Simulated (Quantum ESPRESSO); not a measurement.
# Cl K-edge XANES of KCaCl3 (Cm)

Wanted: the Cl K-edge spectrum of KCaCl3 (Cm), site by site, with its photon-energy scale.

Method: X-ray absorption near-edge structure, plane-wave PAW LDA, one-electron final states by a Lanczos continued fraction, in Quantum ESPRESSO 7.5.

## 1. Starting point

The structure is monoclinic, space group Cm (No. 8). Conventional cell: a = 7.646 Å, b = 7.649 Å, c = 5.407 Å, α = 90.00°, β = 90.01°, γ = 90.00°. Ca has 6 Cl at 2.70 to 2.71 Å nearest. Nearest to K lie 12 Cl at 3.75 to 3.90 Å. Nearest to Cl lie 2 Ca at 2.70 to 2.71 Å and 4 K at 3.75 to 3.90 Å. Nearest to Cl lie 2 Ca at 2.70 Å and 4 K at 3.75 to 3.89 Å. Farther neighbours and most contacts between anions are not listed.

## 2. Ground state of the crystal

The ground state comes first: it tells whether the system has a gap, which decides how the excited electron is treated.

The PAW data sets are made with ld1.x, with reconstruction data.

scf.in reads:

```
&control
   calculation='scf', prefix='x', pseudo_dir='../pp', outdir='tmp', tprnfor=.true.
/
&system
   ibrav=0, nat=5, ntyp=5, nbnd=24
   ecutwfc=51, ecutrho=310
   occupations='smearing', smearing='mv', degauss=0.015
/
&electrons
   conv_thr=5.0e-08, electron_maxstep=120
   mixing_beta=0.5
/
ATOMIC_SPECIES
Ca 1.0 Ca.lda-spn-kjpaw.UPF
K 1.0 K.lda-spn-kjpaw.UPF
Cl3 1.0 Cl.lda-nl-kjpaw.UPF
Cl4 1.0 Cl.lda-nl-kjpaw.UPF
Cl 1.0 Cl.lda-nl-kjpaw.UPF
CELL_PARAMETERS angstrom
  3.82286500 -3.82431400 0.00000000
  3.82286500 3.82431400 0.00000000
  -0.00052800 0.00000000 5.40651700
ATOMIC_POSITIONS crystal
Ca   0.49789400 0.49789400 0.48521300
K    0.99804700 0.99804700 0.99998500
Cl3  0.99942100 0.49552300 0.48277600
Cl4  0.50728900 0.50728900 0.98514100
Cl   0.49552300 0.99942100 0.48277600
K_POINTS automatic
5 5 5 0 0 0
```

On the command line:

```console
> OMP_NUM_THREADS=1 mpirun --oversubscribe --bind-to none -np 4 pw.x -nk 4 -in scf.in > scf.out
```

The program printed:

```text
     [... banner and references ...]
G-vector sticks info
     --------------------

     Using Slab Decomposition

     bravais-lattice index     =            0
     lattice parameter (alat)  =      10.2185  a.u.
     unit-cell volume          =    1066.8090 (a.u.)^3
     number of atoms/cell      =            5
     number of atomic types    =            5
     number of electrons       =        40.00
     number of Kohn-Sham states=           24
     kinetic-energy cutoff     =      51.0000  Ry
     charge density cutoff     =     310.0000  Ry
     scf convergence threshold =      5.0E-08
     mixing beta               =       0.5000
     number of iterations used =            8  plain     mixing
     Exchange-correlation= SLA  PZ   NOGX NOGC
                           (   1   1   0   0   0   0   0)

     celldm(1)=  10.218453  celldm(2)=   0.000000  celldm(3)=   0.000000
     celldm(4)=   0.000000  celldm(5)=   0.000000  celldm(6)=   0.000000

     crystal axes: (cart. coord. in units of alat)
               a(1) = (   0.706973  -0.707241   0.000000 )
               a(2) = (   0.706973   0.707241   0.000000 )
               a(3) = (  -0.000098   0.000000   0.999842 )

     reciprocal axes: (cart. coord. in units 2 pi/alat)
               b(1) = (  0.707241 -0.706973  0.000069 )
               b(2) = (  0.707241  0.706973  0.000069 )
               b(3) = ( -0.000000  0.000000  1.000158 )

     PseudoPot. #1 for Ca:     Pseudo is Projector augmented-wave + core cor, Zval = 10.0

     ../pp/K.lda-spn-kjpaw.UPF
     Pseudo is Projector augmented-wave + core cor, Zval =  9.0
     Shape of augmentation charge: PSQ
     Using radial grid of 1165 points,  6 beta functions with:
                l(1) =   0
                l(2) =   0
                l(3) =   1
                l(4) =   1
                l(5) =   2
                l(6) =   2
     Q(r) pseudized with 0 coefficients

     PseudoPot. #3 for Cl:     Pseudo is Projector augmented-wave + core cor, Zval =  7.0

     PseudoPot. #4 for Cl:     Pseudo is Projector augmented-wave + core cor, Zval =  7.0

     PseudoPot. #5 for Cl:     Pseudo is Projector augmented-wave + core cor, Zval =  7.0

     atomic species   valence    mass     pseudopotential
     Ca               10.00     1.00000     Ca( 1.00)
     K                 9.00     1.00000     K ( 1.00)
     Cl3               7.00     1.00000     Cl( 1.00)
     Cl4               7.00     1.00000     Cl( 1.00)
     Cl                7.00     1.00000     Cl( 1.00)

     No symmetry found

   Cartesian axes

     site n.     atom                  positions (alat units)
         1        Ca     tau(   1) = (   0.7039476   0.0000000   0.4851363  )
         2        K      tau(   2) = (   1.4110865   0.0000000   0.9998268  )
         3        Cl3    tau(   3) = (   1.0568376  -0.3563772   0.4826996  )
         4        Cl4    tau(   4) = (   0.7171828   0.0000000   0.9849852  )
         5        Cl     tau(   5) = (   1.0568376   0.3563772   0.4826996  )

     number of k points=    63  Marzari-Vanderbilt smearing, width (Ry)=  0.0150
                       cart. coord. in units 2pi/alat
        k(    1) = (   0.0000000   0.0000000   0.0000000), wk =   0.0160000
        k(    2) = (   0.0000000   0.0000000   0.2000316), wk =   0.0320000
        k(    3) = (   0.0000000   0.0000000   0.4000633), wk =   0.0320000
        k(    4) = (   0.1414482   0.1413946   0.0000138), wk =   0.0320000
        k(    5) = (   0.1414482   0.1413946   0.2000455), wk =   0.0320000
[...]
k(   61) = (  -0.0000000  -0.2827891  -0.4000633), wk =   0.0320000
        k(   62) = (  -0.0000000  -0.5655783  -0.2000316), wk =   0.0320000
        k(   63) = (  -0.0000000  -0.5655783  -0.4000633), wk =   0.0320000

     Dense  grid:    98313 G-vectors     FFT dimensions: (  60,  60,  60)

     Smooth grid:    52515 G-vectors     FFT dimensions: (  48,  48,  48)

[...]
k =-0.1414-0.4242-0.0000 (  6582 PWs)   bands (ev):

[...]
k =-0.1414-0.4242 0.2000 (  6563 PWs)   bands (ev):

[...]
k =-0.1414-0.4242 0.4000 (  6531 PWs)   bands (ev):

[...]
k =-0.1414-0.4242-0.4001 (  6531 PWs)   bands (ev):

[...]
k =-0.1414-0.4242-0.2000 (  6562 PWs)   bands (ev):

[...]
k = 0.0000-0.2828 0.0000 (  6565 PWs)   bands (ev):

[...]
k = 0.0000-0.2828 0.2000 (  6577 PWs)   bands (ev):

[...]
k = 0.5658-0.0000-0.4000 (  6564 PWs)   bands (ev):

[...]
k = 0.5658-0.0000-0.2000 (  6531 PWs)   bands (ev):

[...]
k =-0.0000-0.5656 0.4001 (  6563 PWs)   bands (ev):

[...]
k =-0.1414 0.1414-0.0000 (  6580 PWs)   bands (ev):

[...]
k =-0.1414 0.1414-0.2000 (  6568 PWs)   bands (ev):

[...]
k =-0.1414 0.1414-0.4001 (  6582 PWs)   bands (ev):

[...]
k =-0.1414 0.1414 0.4000 (  6582 PWs)   bands (ev):

[...]
k =-0.1414 0.1414 0.2000 (  6568 PWs)   bands (ev):

[...]
k =-0.2829 0.2828-0.0000 (  6540 PWs)   bands (ev):

[...]
k =-0.2829 0.2828-0.2001 (  6582 PWs)   bands (ev):

[...]
k =-0.2829 0.2828-0.4001 (  6556 PWs)   bands (ev):

[...]
k =-0.2829 0.2828 0.4000 (  6556 PWs)   bands (ev):

[...]
k =-0.2829 0.2828 0.2000 (  6582 PWs)   bands (ev):

[...]
k =-0.4243 0.1414-0.0000 (  6582 PWs)   bands (ev):

[...]
k =-0.4243 0.1414-0.2001 (  6560 PWs)   bands (ev):

[...]
k =-0.4243 0.1414-0.4001 (  6531 PWs)   bands (ev):

[...]
k =-0.4243 0.1414 0.4000 (  6531 PWs)   bands (ev):

[...]
k =-0.4243 0.1414 0.2000 (  6562 PWs)   bands (ev):

[...]
k = 0.1414-0.4242 0.0000 (  6582 PWs)   bands (ev):

[...]
k = 0.1414-0.4242-0.2000 (  6563 PWs)   bands (ev):

[...]
k = 0.1414-0.4242-0.4000 (  6531 PWs)   bands (ev):

[...]
k = 0.1414-0.4242 0.4001 (  6531 PWs)   bands (ev):

[...]
k = 0.1414-0.4242 0.2000 (  6562 PWs)   bands (ev):

[...]
k =-0.0000-0.2828-0.2000 (  6577 PWs)   bands (ev):

[...]
k =-0.0000-0.2828-0.4001 (  6562 PWs)   bands (ev):

[...]
k =-0.0000-0.5656-0.2000 (  6531 PWs)   bands (ev):

[...]
k =-0.0000-0.5656-0.4001 (  6563 PWs)   bands (ev):

   -36.9004 -27.1693 -18.2342 -18.2339 -18.2333 -11.5654 -11.5284 -11.5190
   -10.8206 -10.8183 -10.8128  -1.7016  -0.7452  -0.7116  -0.7024  -0.5341
    -0.5000   0.7685   0.7740   0.8079   7.0099   7.5404   7.7909   7.8326

     the Fermi energy is     3.7716 ev

!    total energy              =    -470.77405016 Ry
     total all-electron energy =     -5320.728345 Ry
     estimated scf accuracy    <       0.00000001 Ry
     smearing contrib. (-TS)   =      -0.00000000 Ry
     internal energy E=F+TS    =    -470.77405016 Ry

     The total energy is F=E-TS. E is the sum of the following terms:
     one-electron contribution =     -87.18453079 Ry
     hartree contribution      =      57.00035526 Ry
     xc contribution           =     -43.54256663 Ry
     ewald contribution        =    -147.42979190 Ry
     one-center paw contrib.   =    -249.61751609 Ry

     convergence has been achieved in   9 iterations

     Forces acting on atoms (cartesian axes, Ry/au):

     atom    1 type  1   force =     0.00190421   -0.00000116    0.00034017
     atom    2 type  2   force =    -0.00064490   -0.00000018    0.00146032
     atom    3 type  3   force =    -0.00040905    0.00045744   -0.00087572
     atom    4 type  4   force =    -0.00044252   -0.00000134   -0.00004975
     atom    5 type  5   force =    -0.00040774   -0.00045476   -0.00087502

     Total force =     0.002962     Total SCF correction =     0.000015

     XML data file, charge density, pseudopotentials, collected wavefunctions

=------------------------------------------------------------------------------=
   JOB DONE.
=------------------------------------------------------------------------------=
```

It took 34 s on 4 MPI ranks of AMD EPYC 9R14 (Zen 4), shared host; peak memory 0.24 GiB.

Absorbing atoms carry a label of their own (element plus a letter or digit), as the spectrum program needs them as separate species.

The mesh shows a gap of 4.39 eV, so the hole is first treated in a charged cell, without the excited electron.

## 3. Spectrum without a core hole, Cl atom 3

This cheap baseline ignores the attraction of the hole: it shows the absorber's empty states as they are in the ground state.

The absorber has 1 Ca at 2.70 Å and 1 Ca at 2.71 Å (linear, site symmetry 1).

xspectra.in reads:

```
&input_xspectra
   calculation='xanes_dipole', edge='K'
   prefix='x', outdir='tmp', xiabs=3, xe0=3.005
   xonly_plot=.false., x_save_file='xanes.sav'
   xniter=3000, xcheck_conv=20, xerror=0.005
   xcoordcrys=.false., xepsilon(1)=1, xepsilon(2)=0, xepsilon(3)=0
/
&plot
   xnepoint=413, xemin=-10, xemax=45, terminator=.true., cut_occ_states=.true.
   xgamma=0.4
/
&pseudos
   filecore='../Cl.wfc'
/
&cut_occ
   cut_desmooth=0.1, cut_stepl=0.05, cut_stepu=0.05, cut_ierror=1e-5
/
4 4 4 0 0 0
```

On the command line:

```console
> OMP_NUM_THREADS=1 mpirun --oversubscribe --bind-to none -np 4 xspectra.x -nk 4 -in xspectra.in > xspectra.out
```

The program printed:

```text
     [... banner and references ...]
Reading input_file

     calculation: xanes_dipole

     xepsilon  [cartesian coordinates]:   1.000000   0.000000   0.000000

     xonly_plot: FALSE
        => complete calculation: Lanczos + spectrum plot

     filecore (core-wavefunction file): ../Cl.wfc

     main plot parameters:
        cut_occ_states: TRUE
        gamma_mode:  constant
        -> using xgamma [eV]:  0.40
        xemin [eV]: -10.00
        xemax [eV]:  45.00
        xnepoint:  413
        xe0 [eV]:   3.005000 (energy zero read in input file)

[...]
Results of STEP 1 successfully written in x_save_file
     x_save_file name:
     ->  xanes.sav
     x_save_file version:  2

     ... End STEP 1 ...

     ... Begin STEP 2 ...

     The spectrum is calculated using the following parameters:
        xe0 [eV]:    3.0050
        the occupied states are elimintate from the spectrum
        xemin [eV]: -10.00
        xemax [eV]:  45.00
        xnepoint:  413
        constant broadening parameter [eV]:    0.400
        Core level energy [eV]:  -2822.
         (from electron binding energy of neutral atoms in X-ray data booklet)

     Cross-section successfully written in xanes.dat

     ... End STEP 2 ...

                                END JOB XSpectra
```

Run time: 50 s. Hardware: 4 MPI ranks; peak memory 0.15 GiB.

The Cl K spectrum, Cl atom 3, no core hole (energy from the lowest empty level; intensity scaled to a mean of 1 over the first 20 eV; the points at xe0, where the cut of filled states can leave a spike, are interpolated; polarised curves are means over the symmetry-equivalent atoms):

```
E (eV)  isotropic  ε ∥ x  ε ∥ z
 -2.00       0.04   0.04   0.05
 -1.25       0.06   0.05   0.06
 -0.50       0.08   0.08   0.10
  0.25       0.15   0.13   0.18
  1.00       0.35   0.30   0.45
  1.75       0.88   0.72   1.21
  2.50       1.12   0.93   1.50
  3.25       1.17   1.08   1.34
  4.00       1.36   1.43   1.24
  4.75       1.53   1.56   1.49
  5.50       1.56   1.68   1.33
  6.25       1.15   1.41   0.62
  7.00       1.29   1.74   0.37
  7.75       0.75   0.92   0.40
  8.50       0.64   0.72   0.48
  9.25       0.71   0.70   0.72
 10.00       1.22   1.16   1.36
 10.75       0.83   0.78   0.92
 11.50       0.78   0.71   0.91
 12.25       0.59   0.55   0.67
 13.00       0.53   0.51   0.56
 13.75       0.90   0.86   0.99
 14.50       1.19   1.13   1.32
 15.25       1.56   1.40   1.89
 16.00       1.51   1.50   1.53
 16.75       1.18   1.18   1.17
 17.50       1.03   1.02   1.06
 18.25       0.90   0.84   1.02
 19.00       0.92   0.89   0.96
 19.75       0.96   0.99   0.90
 20.50       0.84   0.86   0.81
 21.25       0.90   0.93   0.83
 22.00       0.87   0.92   0.78
 22.75       0.99   0.98   0.99
 23.50       0.88   0.90   0.85
 24.25       0.97   0.94   1.01
 25.00       1.03   1.01   1.07
 25.75       1.04   1.11   0.91
 26.50       1.12   1.21   0.95
 27.25       1.58   1.71   1.30
 28.00       1.41   1.53   1.18
 28.75       1.41   1.41   1.40
 29.50       1.20   1.25   1.10
 30.25       1.12   1.09   1.19
 31.00       1.06   1.03   1.11
 31.75       1.04   1.06   1.02
```

Main maxima below 24 eV (height): 2.2 eV (1.21), 4.8 eV (1.53), 5.6 eV (1.58), 6.9 eV (1.31), 10.0 eV (1.23) and 15.4 eV (1.60). A K edge sees empty p states on the absorber.

## 4. Another broadening

The final state's lifetime shortens with energy, so measured features broaden above the edge; the saved Lanczos coefficients are redrawn with a width that grows.

xspectra_plot.in reads:

```
&input_xspectra
   calculation='xanes_dipole', edge='K'
   prefix='x', outdir='tmp', xiabs=3, xe0=3.005
   xonly_plot=.true., x_save_file='xanes.sav'
   xniter=3000, xcheck_conv=20, xerror=0.005
   xcoordcrys=.false., xepsilon(1)=1, xepsilon(2)=0, xepsilon(3)=0
/
&plot
   xnepoint=413, xemin=-10, xemax=45, terminator=.true., cut_occ_states=.true.
   gamma_mode='variable', gamma_energy(1)=4, gamma_energy(2)=25, gamma_value(1)=0.32, gamma_value(2)=2.5
/
&pseudos
   filecore='../Cl.wfc'
/
&cut_occ
   cut_desmooth=0.1, cut_stepl=0.05, cut_stepu=0.05, cut_ierror=1e-5
/
4 4 4 0 0 0
```

On the command line:

```console
> OMP_NUM_THREADS=1 xspectra.x -in xspectra_plot.in > xspectra_plot.out
```

The program printed:

```text
     [... banner and references ...]
Reading input_file
     -------------------------------------------------------------------------

     calculation: xanes_dipole

     xonly_plot: TRUE
        => only the spectrum plot

     main plot parameters:
        cut_occ_states: TRUE
        gamma_mode:  variable
        -> first, constant up to point ( 4.00, 0.32) [eV]
        -> then, linear up to point (25.00, 2.50) [eV]
        -> finally, constant up to xemax
        xemin [eV]: -10.00
        xemax [eV]:  45.00
        xnepoint:  413
[...]
xemin [eV]: -10.00
        xemax [eV]:  45.00
        xnepoint:  413
        energy-dependent broadening parameter:
         -> first, constant up to point ( 4.00, 0.32) [eV]
         -> then, linear up to point (25.00, 2.50) [eV]
         -> finally, constant up to xemax
        Core level energy [eV]:  -2822.
         (from electron binding energy of neutral atoms in X-ray data booklet)

     Cross-section successfully written in xanes.dat

     -------------------------------------------------------------------------
                                END JOB XSpectra
     -------------------------------------------------------------------------
[key lines of the parts left out:]
Fermi level [eV]:   0.8105
```

The job ended after 4.1 s (1 MPI rank; peak memory 0.05 GiB).

With a Lorentzian half width 0.32 eV up to 4 eV, rising linearly to 2.5 eV at 25 eV (counted from xe0, 2.2 eV below the zero used here), the maxima are 2.2 eV (1.29), 4.8 eV (1.47), 10.0 eV (0.95) and 15.7 eV (1.17).

## 5. Spectrum without a core hole, Cl atom 4

This cheap baseline ignores the attraction of the hole: it shows the absorber's empty states as they are in the ground state.

The absorber has 2 Ca at 2.70 Å (linear, site symmetry m).

Changes to xspectra.in since step 3:

```diff
@@ -2,3 +2,3 @@
    calculation='xanes_dipole', edge='K'
-   prefix='x', outdir='tmp', xiabs=3, xe0=3.005
+   prefix='x', outdir='tmp', xiabs=4, xe0=3.005
    xonly_plot=.false., x_save_file='xanes.sav'
```

On the command line:

```console
> OMP_NUM_THREADS=1 mpirun --oversubscribe --bind-to none -np 4 xspectra.x -nk 4 -in xspectra.in > xspectra.out
```

The program printed:

```text
     [... banner and references ...]
Reading input_file

     calculation: xanes_dipole

     xepsilon  [cartesian coordinates]:   1.000000   0.000000   0.000000

     xonly_plot: FALSE
        => complete calculation: Lanczos + spectrum plot

     filecore (core-wavefunction file): ../Cl.wfc

     main plot parameters:
        cut_occ_states: TRUE
        gamma_mode:  constant
        -> using xgamma [eV]:  0.40
        xemin [eV]: -10.00
        xemax [eV]:  45.00
        xnepoint:  413
        xe0 [eV]:   3.005000 (energy zero read in input file)

[...]
Results of STEP 1 successfully written in x_save_file
     x_save_file name:
     ->  xanes.sav
     x_save_file version:  2

     ... End STEP 1 ...

     ... Begin STEP 2 ...

     The spectrum is calculated using the following parameters:
        xe0 [eV]:    3.0050
        the occupied states are elimintate from the spectrum
        xemin [eV]: -10.00
        xemax [eV]:  45.00
        xnepoint:  413
        constant broadening parameter [eV]:    0.400
        Core level energy [eV]:  -2822.
         (from electron binding energy of neutral atoms in X-ray data booklet)

     Cross-section successfully written in xanes.dat

     ... End STEP 2 ...

                                END JOB XSpectra
```

The job ended after 48 s (4 MPI ranks; peak memory 0.16 GiB; 3.1 min of CPU time).

The Cl K spectrum, Cl atom 4, no core hole (energy from the lowest empty level; intensity scaled to a mean of 1 over the first 20 eV; the points at xe0, where the cut of filled states can leave a spike, are interpolated; polarised curves are means over the symmetry-equivalent atoms):

```
E (eV)  isotropic  ε ∥ x  ε ∥ y  ε ∥ z
 -2.00       0.04   0.05   0.05   0.04
 -1.25       0.06   0.06   0.06   0.04
 -0.50       0.08   0.10   0.10   0.06
  0.25       0.15   0.18   0.18   0.09
  1.00       0.35   0.45   0.45   0.15
  1.75       0.88   1.21   1.21   0.23
  2.50       1.12   1.49   1.49   0.37
  3.25       1.17   1.34   1.35   0.83
  4.00       1.37   1.24   1.24   1.62
  4.75       1.53   1.49   1.49   1.62
  5.50       1.56   1.34   1.33   2.01
  6.25       1.14   0.62   0.62   2.19
  7.00       1.29   0.37   0.37   3.13
  7.75       0.75   0.39   0.39   1.47
  8.50       0.64   0.48   0.48   0.94
  9.25       0.71   0.74   0.71   0.67
 10.00       1.23   1.34   1.38   0.96
 10.75       0.83   0.91   0.91   0.65
 11.50       0.78   0.89   0.89   0.55
 12.25       0.59   0.67   0.67   0.43
 13.00       0.54   0.58   0.56   0.47
 13.75       0.91   1.00   1.01   0.72
 14.50       1.20   1.32   1.32   0.94
 15.25       1.56   1.88   1.91   0.90
 16.00       1.51   1.54   1.54   1.45
 16.75       1.18   1.18   1.16   1.21
 17.50       1.03   1.07   1.07   0.97
 18.25       0.89   1.01   0.99   0.66
 19.00       0.92   0.97   0.97   0.82
 19.75       0.97   0.91   0.91   1.08
 20.50       0.84   0.81   0.80   0.93
 21.25       0.90   0.84   0.82   1.04
 22.00       0.87   0.78   0.77   1.06
 22.75       0.97   0.98   0.99   0.95
 23.50       0.88   0.84   0.84   0.96
 24.25       0.97   1.01   1.02   0.88
 25.00       1.04   1.08   1.08   0.97
 25.75       1.05   0.91   0.92   1.33
 26.50       1.11   0.94   0.94   1.46
 27.25       1.59   1.29   1.32   2.17
 28.00       1.41   1.18   1.18   1.87
 28.75       1.42   1.41   1.42   1.43
 29.50       1.20   1.10   1.11   1.41
 30.25       1.11   1.20   1.20   0.93
 31.00       1.08   1.12   1.14   0.97
 31.75       1.04   1.03   1.03   1.06
```

Main maxima below 24 eV (height): 2.2 eV (1.21), 4.8 eV (1.53), 5.6 eV (1.57), 6.9 eV (1.32), 10.0 eV (1.23) and 15.4 eV (1.59). 

[end of part 1 of 4]

[Banner, clock and machine lines of the logs are left out without a mark of their own.]

[Logs are printed without paths, hosts, clocks, repeated set-up lines and the standing remarks that a program may print on its own settings, such as how far it seeks lower states.]

[Hosts, paths, dates, database ids (printed as entryN), source tags and the programs' standing remarks are cut or masked in the printed files.]

[Lists of maxima count a maximum above −3 eV only where it reaches 4 % of the highest in the window and stands out from its surroundings by 2 % of it (1.5 % where it reaches 55 %); shoulders and weaker maxima are passed over, and of the rest the first, up to two pre-edge ones and the few strongest are named.]
